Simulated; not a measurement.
## KAg (built on the sites of a database entry of CsAu), mode at q = (0, -0.5, -0.5) of 25.7i cm⁻¹, pattern of space group no. 51: energy from the parent against largest atomic shift, fitted and tested on a withheld row

System: KAg (built on the sites of a database entry of CsAu), mode at q = (0, -0.5, -0.5) of 25.7i cm⁻¹, pattern of space group no. 51, 2 K and 2 Ag in the cell. Cell as run: a = 3.983, b = 5.633, c = 5.633 Å, angles 90.0, 90.0, 90.0°, 4 atoms. From the study “KAg (built on the sites of a database entry of CsAu): a soft mode frozen in”.

Method: DFT PBEsol, scalar-relativistic, plane waves, PAW. Settings shared by all rows: cutoff 420 eV, Methfessel-Paxton occupations, smearing width 0.15 eV. Each path keeps the symmetry of its pattern, so a lower phase may lie along a pattern not tried. The q mesh stands for a supercell only 8.0 Å across, so branches between the solved wavevectors are rough. The starting cell was built on a prototype and not taken from a measurement, so the phase need not exist.

The table, with one value held back:

| largest atomic shift (Å) | energy from the parent (meV/atom) |
| --- | --- |
| 0 | 0.00 |
| 0.04 | -0.15 |
| 0.08 | -0.59 |
| 0.14 | -1.72 |
| 0.22 | -3.89 |
| 0.32 | -7.00 |
| 0.45 | ? |
| 0.6 | -10.83 |

**Question.** Fit the rows given and predict the energy from the parent at largest atomic shift = 0.45 Å.

**Law.** Measured from the parent, where it is zero, the energy is expanded in even powers of the amplitude, as for a mode whose two signs are alike. In symbols, E = c2 u² + c4 u⁴ + c6 u⁶, with energy from the parent in meV/atom.

**Fit.** Least squares on 6 rows gives c2 = -92.5677, c4 = 261.547 and c6 = -244.388.

| largest atomic shift (Å) | computed | fit | computed − fit |
| --- | --- | --- | --- |
| 0.04 | -0.15 | -0.147 | -0.003 |
| 0.08 | -0.59 | -0.582 | -0.008 |
| 0.14 | -1.72 | -1.716 | -0.004 |
| 0.22 | -3.89 | -3.895 | 0.005 |
| 0.32 | -7.00 | -6.999 | -0.001 |
| 0.6 | -10.83 | -10.830 | 0.000 |

The quadratic term is negative, so the parent is unstable along this mode; the fit's minimum lies at u = 0.57 Å, 10.8 meV/atom down.

**Prediction.** At largest atomic shift = 0.45 Å the law predicts -10.049 meV/atom. The computed value is -10.28 meV/atom, 0.231 below the prediction (2.3 % of it). The row lies between fitted rows, so this is an interpolation. The miss is 51 times the rms residual of the fit, 0.005.

So the prediction fails: the law follows the fitted rows but not this one.

Wall times in the study that this comes from, which may hold more runs than are used here (PBEsol, KAg, cutoff 420 eV), all on 4 threads of Arm Neoverse V2, shared host:

| run | atoms | k-mesh | q-mesh | runs | wall time |
| --- | --- | --- | --- | --- | --- |
| SCF | 2 | 6×6×6 | – | 1 | 0.45 s |
| cell relaxation | 2 | 10×10×10 | – | 3 | 2.2 to 4.3 s each |
| DFPT phonons | 2 | 10×10×10 | – | 1 | 10 s |
| DFPT phonons | 2 | 10×10×10 | 2×2×2 | 1 | 51 s |
| SCF | 4 | 10×8×8 | – | 8 | 5.2 to 7.6 s each |

[Hosts, paths, dates, database ids (printed as entryN), source tags and the programs' standing remarks are cut or masked in the printed files.]
